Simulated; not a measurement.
# Calculated records

**Be3Si2, from a guessed structure to a relaxed one**

Symmetry: P-3m1, No. 164, trigonal system. Conventional cell: a = 3.605 Å, b = 3.605 Å, c = 4.998 Å, α = 90.00°, β = 90.00°, γ = 120.00°. Nearest to Si lie 5 Be at 2.31 to 2.69 Å and 3 Si at 2.53 Å. Be has 6 Be at 2.15 Å nearest. Nearest to Be lie 6 Be at 2.15 to 2.33 Å and 5 Si at 2.31 to 2.69 Å. Farther neighbours are not listed.

```yaml
method: DFT, PBEsol, plane-wave PAW, files of the set soft_1, scalar-relativistic, no spin, cell and ions relaxed at zero pressure; PAW set soft_1
program: unnamed code
settings: cutoff 420 eV, 9×9×6 k-mesh, Fermi-Dirac occupations, smearing width 0.05 eV, PAW set soft 1
cost: 1 run, 10 s in all on 4 threads of Arm Neoverse V1, shared host (the runs of this entry)
space_group_relaxed: P-3m1
conventional_cell: a = 3.605, b = 3.605, c = 4.998 Å; α = 90.0°, β = 90.0°, γ = 120.0°
volume_per_atom: 11.25 Å³ (guess 10.09)
```

Be3Si2 relaxes to P-3m1 with a = 3.605, b = 3.605 and c = 4.998 Å. The guessed volume was 10 % too small.

[Logs are printed without paths, hosts, clocks, repeated set-up lines and the standing remarks that a program may print on its own settings, such as how far it seeks lower states.]

[Hosts, paths, dates, database ids (printed as entryN), source tags and the programs' standing remarks are cut or masked in the printed files.]
